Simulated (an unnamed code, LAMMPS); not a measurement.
# Which site? a vacancy of Hg in amorphous Cd12Hg24S36 (72 atoms), part 3 of 4

At which site of amorphous Cd12Hg24S36 (72 atoms) does a vacancy of Hg cost least, and what about the site decides it?

unnamed code; Kohn-Sham DFT, PBE, PAW (set soft_2), plane waves.

The cell: 12 Cd, 24 Hg and 36 S. The quench rate of 300 K/ps is many orders above laboratory rates. The network of bonds at the start is that of the classical potential that made the cell. The Brillouin zone is sampled at Γ only, in a cell whose shortest periodic width is 12 Å. No spin–orbit coupling is included.

So far. Step 6 (Vacancy of Hg, site Hg22): The relaxation converged after 21 steps, 2.40 eV below its start, with a largest force component of 0.029 eV/Å.

## Step 7: Vacancy of Hg, site Hg29

The site has 2 bonded neighbours (S2) at 2.64 Å on average. 

Contents of input.yaml:

```yaml
crystal:
  lattice:
    - [12.3485, 0.0, 0.0]
    - [0.0, 12.3485, 0.0]
    - [0.0, 0.0, 12.3485]
  atoms:
    [... atom lines 1 to 25 left out ...]
    - { symbol: Hg, position: [0.53186, 0.17533, 0.11401] }
    - { symbol: Hg, position: [0.79097, 0.82283, 0.36282] }
    - { symbol: Hg, position: [0.89072, 0.53212, 0.91783] }
    - { symbol: Hg, position: [0.11725, 0.62496, 0.6521] }
    - { symbol: Hg, position: [0.7195, 0.98869, 0.63169] }
    - { symbol: Hg, position: [0.49112, 0.83382, 0.25237] }
    - { symbol: Hg, position: [0.49431, 0.35105, 0.6033] }
    [... atom lines 33 to 71 left out ...]
kpoints:
  mp_grid: { grid: [1, 1, 1] }
hamiltonian:
  xc: pbe
scf:
  occupations: { method: gaussian, width: 0.05 }
output:
  forces: true
  eigenvalues: true
relax:
  f_tol: 0.05
  max_steps: 90
```

Run with:

```sh
> dft run input.yaml --threads 4 --pin off --max-ram 8192MiB --backend cpu --events-out ev --progress --plain --runs-dir out
```

Numbers of over 12 decimals in the logs are rounded to 6 here.

The log of the run:

```text
[...]
Crystal: 71 atoms, lattice volume = 1882.967 Å³
Basis set: ecut = 420 eV, 36785 PW (Γ), exchange–correlation on 180×180×180 points (8 copies of the dense FFT grid, shifted against one another)
Bands: 550, of which v1, the nominal top of the filled ones, is band 458 counted from 1 (457 counted from 0)
Symmetry: 1 space group operations
[...]
k-points: 1
[...]
SCF iter   1: F=—  HF=-449244.187025 eV  |F-HF|=—  |Δ(HF+E_count)|=         —  Δρ=5.80e-3  dr2=3.22e0  ethr=1.77e-3  ⟨swp⟩=6.0  Hψ=2166  notcnv=0  defer=16
[...]
SCF iter  11: F=—  HF=-449243.984697 eV  |F-HF|=—  |Δ(HF+E_count)|=   1.49e-4  Δρ=1.73e-5  dr2=2.17e-5  ethr=7.90e-7  ⟨swp⟩=1.0  Hψ=465  notcnv=0  defer=84
SCF iter  12: F=-449243.984697 eV  HF=-449243.984698 eV  |F-HF|=1.51e-6  |Δ(HF+E_count)|=   1.94e-6  Δρ=6.64e-6  dr2=2.95e-6  ethr=2.37e-9  ⟨swp⟩=10.0  Hψ=2151  notcnv=0
SCF 1 converged in 12 iterations: F = -449243.984697 eV  dr2 = 2.95e-6
[...]
relax step   1: F+E_penalty+E_count = -449243.98469697 eV  Δ(F+E_penalty+E_count) = +0.000e0 eV  max|allowed force component| = 9.511e-1 eV/Å  Δτ_max = 0.0000 Å  (12 SCF iters, dr2 threshold 6.25e-5 eV, accepted)
[...]
relax step   2: F+E_penalty+E_count = -449244.38105745 eV  Δ(F+E_penalty+E_count) = -3.964e-1 eV  max|allowed force component| = 5.345e-1 eV/Å  Δτ_max = 0.1946 Å  (9 SCF iters, dr2 threshold 5.65e-5 eV, accepted)
[...]
relax step   3: F+E_penalty+E_count = -449244.61905903 eV  Δ(F+E_penalty+E_count) = -2.380e-1 eV  max|allowed force component| = 4.269e-1 eV/Å  Δτ_max = 0.1949 Å  (16 SCF iters, dr2 threshold 1.79e-5 eV, accepted)
relax step   4: F+E_penalty+E_count = -449244.87652233 eV  Δ(F+E_penalty+E_count) = -2.575e-1 eV  max|allowed force component| = 3.804e-1 eV/Å  Δτ_max = 0.1906 Å  (12 SCF iters, dr2 threshold 5.76e-5 eV, accepted)
relax step   5: F+E_penalty+E_count = -449245.13561346 eV  Δ(F+E_penalty+E_count) = -2.591e-1 eV  max|allowed force component| = 2.293e-1 eV/Å  Δτ_max = 0.1913 Å  (6 SCF iters, dr2 threshold 9.23e-5 eV, accepted)
relax step   6: F+E_penalty+E_count = -449245.30849954 eV  Δ(F+E_penalty+E_count) = -1.729e-1 eV  max|allowed force component| = 2.660e-1 eV/Å  Δτ_max = 0.1950 Å  (6 SCF iters, dr2 threshold 1.91e-5 eV, accepted)
relax step   7: F+E_penalty+E_count = -449245.45715468 eV  Δ(F+E_penalty+E_count) = -1.487e-1 eV  max|allowed force component| = 3.013e-1 eV/Å  Δτ_max = 0.1965 Å  (6 SCF iters, dr2 threshold 2.57e-5 eV, accepted)
relax step   8: F+E_penalty+E_count = -449245.59097907 eV  Δ(F+E_penalty+E_count) = -1.338e-1 eV  max|allowed force component| = 2.791e-1 eV/Å  Δτ_max = 0.1950 Å  (5 SCF iters, dr2 threshold 9.08e-5 eV, accepted)
relax step   9: F+E_penalty+E_count = -449245.71140396 eV  Δ(F+E_penalty+E_count) = -1.204e-1 eV  max|allowed force component| = 2.480e-1 eV/Å  Δτ_max = 0.1929 Å  (5 SCF iters, dr2 threshold 6.68e-5 eV, accepted)
relax step  10: F+E_penalty+E_count = -449245.82280824 eV  Δ(F+E_penalty+E_count) = -1.114e-1 eV  max|allowed force component| = 2.089e-1 eV/Å  Δτ_max = 0.1961 Å  (5 SCF iters, dr2 threshold 4.86e-5 eV, accepted)
relax step  11: F+E_penalty+E_count = -449245.93687951 eV  Δ(F+E_penalty+E_count) = -1.141e-1 eV  max|allowed force component| = 2.077e-1 eV/Å  Δτ_max = 0.1951 Å  (6 SCF iters, dr2 threshold 3.10e-5 eV, accepted)
relax step  12: F+E_penalty+E_count = -449246.06124923 eV  Δ(F+E_penalty+E_count) = -1.244e-1 eV  max|allowed force component| = 1.881e-1 eV/Å  Δτ_max = 0.1952 Å  (6 SCF iters, dr2 threshold 3.06e-5 eV, accepted)
relax step  13: F+E_penalty+E_count = -449246.15269450 eV  Δ(F+E_penalty+E_count) = -9.145e-2 eV  max|allowed force component| = 1.880e-1 eV/Å  Δτ_max = 0.1952 Å  (6 SCF iters, dr2 threshold 2.90e-5 eV, accepted)
relax step  14: F+E_penalty+E_count = -449246.21017591 eV  Δ(F+E_penalty+E_count) = -5.748e-2 eV  max|allowed force component| = 1.493e-1 eV/Å  Δτ_max = 0.1975 Å  (6 SCF iters, dr2 threshold 2.90e-5 eV, accepted)
relax step  15: F+E_penalty+E_count = -449246.21750491 eV  Δ(F+E_penalty+E_count) = -7.329e-3 eV  max|allowed force component| = 1.739e-1 eV/Å  Δτ_max = 0.1492 Å  (7 SCF iters, dr2 threshold 1.40e-5 eV, accepted)
relax step  16: F+E_penalty+E_count = -449246.22390604 eV  Δ(F+E_penalty+E_count) = -6.401e-3 eV  max|allowed force component| = 4.510e-1 eV/Å  Δτ_max = 0.2000 Å  (7 SCF iters, dr2 threshold 1.90e-5 eV, accepted)
relax step  17: F+E_penalty+E_count = -449246.29544364 eV  Δ(F+E_penalty+E_count) = -7.154e-2 eV  max|allowed force component| = 1.211e-1 eV/Å  Δτ_max = 0.0889 Å  (5 SCF iters, dr2 threshold 1.00e-4 eV, accepted)
relax step  18: F+E_penalty+E_count = -449246.32355970 eV  Δ(F+E_penalty+E_count) = -2.812e-2 eV  max|allowed force component| = 6.439e-2 eV/Å  Δτ_max = 0.2000 Å  (9 SCF iters, accepted)
relax step  19: F+E_penalty+E_count = -449246.34567502 eV  Δ(F+E_penalty+E_count) = -2.212e-2 eV  max|allowed force component| = 5.830e-2 eV/Å  Δτ_max = 0.1225 Å  (8 SCF iters, accepted)
relax step  20: F+E_penalty+E_count = -449246.37300475 eV  Δ(F+E_penalty+E_count) = -2.733e-2 eV  max|allowed force component| = 1.198e-1 eV/Å  Δτ_max = 0.1951 Å  (9 SCF iters, accepted)
relax step  21: F+E_penalty+E_count = -449246.39001971 eV  Δ(F+E_penalty+E_count) = -1.701e-2 eV  max|allowed force component| = 1.517e-1 eV/Å  Δτ_max = 0.1000 Å  (6 SCF iters, dr2 threshold 1.18e-5 eV, accepted)
relax step  22: F+E_penalty+E_count = -449246.40935412 eV  Δ(F+E_penalty+E_count) = -1.933e-2 eV  max|allowed force component| = 1.374e-1 eV/Å  Δτ_max = 0.0773 Å  (5 SCF iters, dr2 threshold 2.30e-5 eV, accepted)
relax step  23: F+E_penalty+E_count = -449246.42680441 eV  Δ(F+E_penalty+E_count) = -1.745e-2 eV  max|allowed force component| = 6.559e-2 eV/Å  Δτ_max = 0.0943 Å  (6 SCF iters, dr2 threshold 1.55e-5 eV, accepted)
relax step  24: F+E_penalty+E_count = -449246.43712145 eV  Δ(F+E_penalty+E_count) = -1.032e-2 eV  max|allowed force component| = 5.538e-2 eV/Å  Δτ_max = 0.0655 Å  (8 SCF iters, accepted)
relax step  25: F+E_penalty+E_count = -449246.44551783 eV  Δ(F+E_penalty+E_count) = -8.396e-3 eV  max|allowed force component| = 4.024e-2 eV/Å  Δτ_max = 0.0286 Å  (7 SCF iters, accepted)
[...]
relax step  26: F+E_penalty+E_count = -449246.45141034 eV  Δ(F+E_penalty+E_count) = -5.893e-3 eV  max|allowed force component| = 2.531e-2 eV/Å  Δτ_max = 0.0390 Å  (7 SCF iters, accepted)
SCF converged after 7 iterations
Free energy (F): -449246.451410 eV
[...]
Internal energy: -449246.451410 eV  (E = F + TS)
E sigma→0 (E₀):  -449246.451410 eV
Fermi energy:    7.838608 eV
[...]
Σ components = -449246.451410   (vs F -449246.451410, Δ=0.00e0)
--- Forces (eV/Å), atoms counted from 1 ---
  atom   1  Cd    -0.00347668    -0.00269156    -0.01551067
  atom   2  Cd    -0.01210490     0.00179973    -0.00336126
  atom   3  Cd     0.00963603    -0.01070500     0.00316372
  atom   4  Cd    -0.00098599     0.00245604    -0.00692564
[...]
atom  71  S      0.00390377    -0.00419918     0.00228234
  max |Σ_I F_I| component: 2.70e-5 eV/Å
--- Band table (eV) ---
[...]
--- Relaxed structure (26 steps of the walk, 26 accepted, 0 SCFs on fresh bases) ---
  F+E_penalty+E_count = -449246.45141034 eV   max|allowed force component| = 2.531e-2 eV/Å
  atoms:
    - { symbol: Cd, position: [0.270915, 0.754860, 0.153828] }
    - { symbol: Cd, position: [0.124747, 0.186320, 0.880505] }
    - { symbol: Cd, position: [0.741908, 0.468696, 0.191815] }
    - { symbol: Cd, position: [0.598479, 0.570691, 0.735688] }
[...]
- { symbol: S, position: [0.113739, 0.303759, 0.281948] }
```

Elapsed: 15 min, on 4 threads of Arm Neoverse V1, shared host; peak memory 3 GiB.

The relaxation converged after 26 steps, 2.47 eV below its start, with a largest force component of 0.025 eV/Å.

## Step 8: Vacancy of Hg, site Hg13

The site has 2 bonded neighbours (S2) at 2.42 Å on average. 

Input and log are left out; they have the form of those shown for this kind of step.

Run time: 17 min. Hardware: 4 threads of Arm Neoverse V1, shared host; peak memory 3 GiB; 68 min of CPU time.

The relaxation converged after 30 steps, 2.72 eV below its start, with a largest force component of 0.034 eV/Å.

The surroundings of the place of the removed atom, after relaxation: 10 atoms, nearest first, with positions taken from that point. Atoms keep their numbers of the cell before the removal, where the removed atom was number 13.

```csv
atom,x,y,z,distance (Å),bonds
Hg19,1.72,0.75,0.17,1.88,1
Cd6,1.32,-1.52,-1.25,2.38,3
S46,-0.66,-2.51,0.08,2.60,4
Hg31,-2.40,-0.70,1.06,2.72,4
S49,-2.46,1.21,-0.51,2.79,4
S52,0.40,-0.03,3.16,3.19,3
S39,0.64,2.89,1.30,3.23,4
S60,-0.34,-0.82,-3.13,3.26,4
Hg25,-1.85,1.06,-3.09,3.76,3
Hg21,-1.33,3.53,0.00,3.77,3
```

The column of bonds counts only the pairs S-S within 2.37 Å, S-Hg within 3.12 Å, S-Cd within 3.18 Å; other neighbours, such as metal atoms beside each other in a compound, aren't counted, and periodic images can show an atom twice.

The largest move is 1.91 Å, by Hg19.

## Step 9: Vacancy of Hg, site Hg28

The site has 2 bonded neighbours (S2) at 2.34 Å on average. 

input.yaml, the sections that differ from step 7:

```yaml
crystal:
  lattice:
    - [12.3485, 0.0, 0.0]
    - [0.0, 12.3485, 0.0]
    - [0.0, 0.0, 12.3485]
  atoms:
    [... atom lines 1 to 24 left out ...]
    - { symbol: Hg, position: [0.81063, 0.12672, 0.20697] }
    - { symbol: Hg, position: [0.53186, 0.17533, 0.11401] }
    - { symbol: Hg, position: [0.79097, 0.82283, 0.36282] }
    - { symbol: Hg, position: [0.30154, 0.58125, 0.85613] }
    - { symbol: Hg, position: [0.11725, 0.62496, 0.6521] }
    - { symbol: Hg, position: [0.7195, 0.98869, 0.63169] }
    - { symbol: Hg, position: [0.49112, 0.83382, 0.25237] }
    [... atom lines 32 to 71 left out ...]
# kpoints, hamiltonian, scf, output, relax: as in step 7
```

The log of the run:

```text
[...]
Crystal: 71 atoms, lattice volume = 1882.967 Å³
Basis set: ecut = 420 eV, 36785 PW (Γ), exchange–correlation on 180×180×180 points (8 copies of the dense FFT grid, shifted against one another)
Bands: 550, of which v1, the nominal top of the filled ones, is band 458 counted from 1 (457 counted from 0)
Symmetry: 1 space group operations
[...]
k-points: 1
[...]
SCF iter   1: F=—  HF=-449243.759095 eV  |F-HF|=—  |Δ(HF+E_count)|=         —  Δρ=7.08e-3  dr2=3.30e0  ethr=1.77e-3  ⟨swp⟩=6.0  Hψ=2168  notcnv=0  defer=18
[...]
SCF iter   9: F=—  HF=-449243.538445 eV  |F-HF|=—  |Δ(HF+E_count)|=   1.03e-4  Δρ=8.35e-5  dr2=4.93e-4  ethr=1.63e-7  ⟨swp⟩=1.0  Hψ=633  notcnv=0  defer=86
SCF iter  10: F=-449243.538404 eV  HF=-449243.538414 eV  |F-HF|=9.92e-6  |Δ(HF+E_count)|=   3.10e-5  Δρ=1.41e-5  dr2=1.22e-5  ethr=6.82e-9  ⟨swp⟩=10.0  Hψ=2266  notcnv=0
SCF 1 converged in 10 iterations: F = -449243.538404 eV  dr2 = 1.22e-5
[...]
relax step   1: F+E_penalty+E_count = -449243.53840374 eV  Δ(F+E_penalty+E_count) = +0.000e0 eV  max|allowed force component| = 7.751e-1 eV/Å  Δτ_max = 0.0000 Å  (10 SCF iters, dr2 threshold 6.25e-5 eV, accepted)
[...]
relax step   2: F+E_penalty+E_count = -449244.08936499 eV  Δ(F+E_penalty+E_count) = -5.510e-1 eV  max|allowed force component| = 3.712e-1 eV/Å  Δτ_max = 0.1948 Å  (9 SCF iters, dr2 threshold 3.75e-5 eV, accepted)
[...]
relax step   3: F+E_penalty+E_count = -449244.49874996 eV  Δ(F+E_penalty+E_count) = -4.094e-1 eV  max|allowed force component| = 4.204e-1 eV/Å  Δτ_max = 0.1969 Å  (8 SCF iters, dr2 threshold 8.61e-6 eV, accepted)
relax step   4: F+E_penalty+E_count = -449244.86498091 eV  Δ(F+E_penalty+E_count) = -3.662e-1 eV  max|allowed force component| = 3.685e-1 eV/Å  Δτ_max = 0.1953 Å  (6 SCF iters, dr2 threshold 4.05e-5 eV, accepted)
relax step   5: F+E_penalty+E_count = -449245.15563626 eV  Δ(F+E_penalty+E_count) = -2.907e-1 eV  max|allowed force component| = 3.124e-1 eV/Å  Δτ_max = 0.1953 Å  (6 SCF iters, dr2 threshold 1.00e-4 eV, accepted)
relax step   6: F+E_penalty+E_count = -449245.41452737 eV  Δ(F+E_penalty+E_count) = -2.589e-1 eV  max|allowed force component| = 3.001e-1 eV/Å  Δτ_max = 0.1951 Å  (6 SCF iters, dr2 threshold 7.01e-5 eV, accepted)
relax step   7: F+E_penalty+E_count = -449245.63595134 eV  Δ(F+E_penalty+E_count) = -2.214e-1 eV  max|allowed force component| = 2.010e-1 eV/Å  Δτ_max = 0.1951 Å  (6 SCF iters, dr2 threshold 6.47e-5 eV, accepted)
relax step   8: F+E_penalty+E_count = -449245.82656810 eV  Δ(F+E_penalty+E_count) = -1.906e-1 eV  max|allowed force component| = 1.569e-1 eV/Å  Δτ_max = 0.2000 Å  (7 SCF iters, dr2 threshold 1.81e-5 eV, accepted)
relax step   9: F+E_penalty+E_count = -449245.97133061 eV  Δ(F+E_penalty+E_count) = -1.448e-1 eV  max|allowed force component| = 1.776e-1 eV/Å  Δτ_max = 0.1949 Å  (7 SCF iters, dr2 threshold 1.10e-5 eV, accepted)
relax step  10: F+E_penalty+E_count = -449246.08266464 eV  Δ(F+E_penalty+E_count) = -1.113e-1 eV  max|allowed force component| = 1.312e-1 eV/Å  Δτ_max = 0.1951 Å  (6 SCF iters, dr2 threshold 1.92e-5 eV, accepted)
relax step  11: F+E_penalty+E_count = -449246.17916425 eV  Δ(F+E_penalty+E_count) = -9.650e-2 eV  max|allowed force component| = 1.395e-1 eV/Å  Δτ_max = 0.1953 Å  (7 SCF iters, dr2 threshold 9.39e-6 eV, accepted)
relax step  12: F+E_penalty+E_count = -449246.25332687 eV  Δ(F+E_penalty+E_count) = -7.416e-2 eV  max|allowed force component| = 1.659e-1 eV/Å  Δτ_max = 0.1952 Å  (7 SCF iters, dr2 threshold 1.06e-5 eV, accepted)
relax step  13: F+E_penalty+E_count = -449246.31770375 eV  Δ(F+E_penalty+E_count) = -6.438e-2 eV  max|allowed force component| = 1.046e-1 eV/Å  Δτ_max = 0.1963 Å  (6 SCF iters, dr2 threshold 2.75e-5 eV, accepted)
relax step  14: F+E_penalty+E_count = -449246.37982377 eV  Δ(F+E_penalty+E_count) = -6.212e-2 eV  max|allowed force component| = 1.022e-1 eV/Å  Δτ_max = 0.1978 Å  (7 SCF iters, dr2 threshold 4.34e-6 eV, accepted)
relax step  15: F+E_penalty+E_count = -449246.40585038 eV  Δ(F+E_penalty+E_count) = -2.603e-2 eV  max|allowed force component| = 1.820e-1 eV/Å  Δτ_max = 0.1930 Å  (7 SCF iters, dr2 threshold 4.15e-6 eV, accepted)
relax step  16: F+E_penalty+E_count = -449246.38176163 eV  Δ(F+E_penalty+E_count) = +2.409e-2 eV  max|allowed force component| = 1.836e-1 eV/Å  Δτ_max = 0.2000 Å  (7 SCF iters, dr2 threshold 3.16e-5 eV, rejected (line search))
relax step  17: F+E_penalty+E_count = -449246.45045781 eV  Δ(F+E_penalty+E_count) = -4.461e-2 eV  max|allowed force component| = 5.233e-2 eV/Å  Δτ_max = 0.0955 Å  (9 SCF iters, accepted)
relax step  18: F+E_penalty+E_count = -449246.45965177 eV  Δ(F+E_penalty+E_count) = -9.194e-3 eV  max|allowed force component| = 5.722e-2 eV/Å  Δτ_max = 0.1000 Å  (9 SCF iters, accepted)
[...]
relax step  19: F+E_penalty+E_count = -449246.46527564 eV  Δ(F+E_penalty+E_count) = -5.624e-3 eV  max|allowed force component| = 3.335e-2 eV/Å  Δτ_max = 0.0397 Å  (8 SCF iters, accepted)
SCF converged after 8 iterations
Free energy (F): -449246.465276 eV
[...]
Internal energy: -449246.465276 eV  (E = F + TS)
E sigma→0 (E₀):  -449246.465276 eV
Fermi energy:    7.812196 eV
[...]
Σ components = -449246.465276   (vs F -449246.465276, Δ=0.00e0)
--- Forces (eV/Å), atoms counted from 1 ---
  atom   1  Cd     0.01292463    -0.00275519    -0.01966461
  atom   2  Cd    -0.00309772     0.01075653    -0.00951724
  atom   3  Cd     0.00168037     0.00592176    -0.01134656
  atom   4  Cd    -0.00648060    -0.00179487    -0.00660446
[...]
atom  71  S     -0.00699403     0.00985026     0.00243833
  max |Σ_I F_I| component: 4.51e-5 eV/Å
--- Band table (eV) ---
[...]
--- Relaxed structure (19 steps of the walk, 18 accepted, 0 SCFs on fresh bases) ---
  F+E_penalty+E_count = -449246.46527564 eV   max|allowed force component| = 3.335e-2 eV/Å
  atoms:
    - { symbol: Cd, position: [0.255240, 0.760845, 0.169001] }
    - { symbol: Cd, position: [0.110638, 0.165300, 0.874317] }
    - { symbol: Cd, position: [0.752596, 0.466405, 0.199866] }
    - { symbol: Cd, position: [0.652170, 0.597933, 0.727616] }
[...]
- { symbol: S, position: [0.135345, 0.317316, 0.271535] }
```

It took 12 min on 4 threads; peak memory 3 GiB; 46 min of CPU time.

The relaxation converged after 19 steps, 2.93 eV below its start, with a largest force component of 0.033 eV/Å.

(Continued in part 4 of 4.)

[Logs are printed without paths, hosts, clocks, repeated set-up lines and the standing remarks that a program may print on its own settings, such as how far it seeks lower states.]

[Hosts, paths, dates, database ids (printed as entryN), source tags and the programs' standing remarks are cut or masked in the printed files.]
